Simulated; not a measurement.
The crystal is MgO (4H polytype) (P6_3mc).

The structure was built from a prototype and need not be the compound's stable phase.

```xyz
8
Lattice="3.2156 0.0000 0.0000 -1.6078 2.7848 0.0000 0.0000 0.0000 10.2833" Properties=species:S:1:pos:R:3 pbc="T T T"
Mg    0.0000    0.0000   -0.0228
Mg    0.0000    1.8566    2.5617
Mg    0.0000    0.0000    5.1188
Mg    1.6078    0.9283    7.7033
O     0.0000    0.0000    1.9459
O     0.0000    1.8566    4.5131
O     0.0000    0.0000    7.0875
O     1.6078    0.9283    9.6548
```

The structure was relaxed with LDA. This is not the form that MgO usually takes at ambient conditions. The runs that relaxed it are not among those shown.

Gaps computed with an electronic-structure code without a self-energy: LDA 3.69 eV, HSE06 5.43 eV and PBE0 6.14 eV.

Estimate the G0W0@LDA gap with 6×6×2 mesh, 274 empty bands, screening to 120 eV, PAW set soft_1 files.

About 5.89 eV: on its mesh the run moves the gap from 3.69 eV by +2.20 eV. Among the scalar-relativistic levels given, PBE0 is nearest (+0.25 eV). Bands and cutoff are finite, so the gap is not at the basis limit. The miss can reach some tenths of an eV and take either sign; the mesh is an error of its own.

Measured cost of this study's runs, whether or not they are used above (MgO, 8 atoms, cutoff 420 eV), all on 4 threads of Arm Neoverse V1, shared host:

| run | level | k-mesh | empty bands | screening cutoff | frequencies | wall time |
| --- | --- | --- | --- | --- | --- | --- |
| SCF and bands | LDA | 12×12×2 | – | – | – | 6.6 s |
| G0W0 | LDA | 6×6×2 | 274 | 120 eV | contour deformation | 3.3 min |
| SCF and bands | HSE06 | 6×6×2 | – | – | – | 34 s |
| SCF and bands | PBE0 | 6×6×2 | – | – | – | 35 s |

[Paths, hosts, dates, memory and timing lines, banners, echoed tables and standing remarks are left out of the program output.]

[Logs are printed without paths, hosts, clocks, repeated set-up lines and the standing remarks that a program may print on its own settings, such as how far it seeks lower states.]

[Runs of the session that timed out or met a known fault of the program may be left out.]

[Cells called generated may have been cut or substituted from an entry of the Crystallography Open Database or the Materials Project.]

[Hosts, paths, dates, database ids (printed as entryN), source tags and the programs' standing remarks are cut or masked in the printed files.]
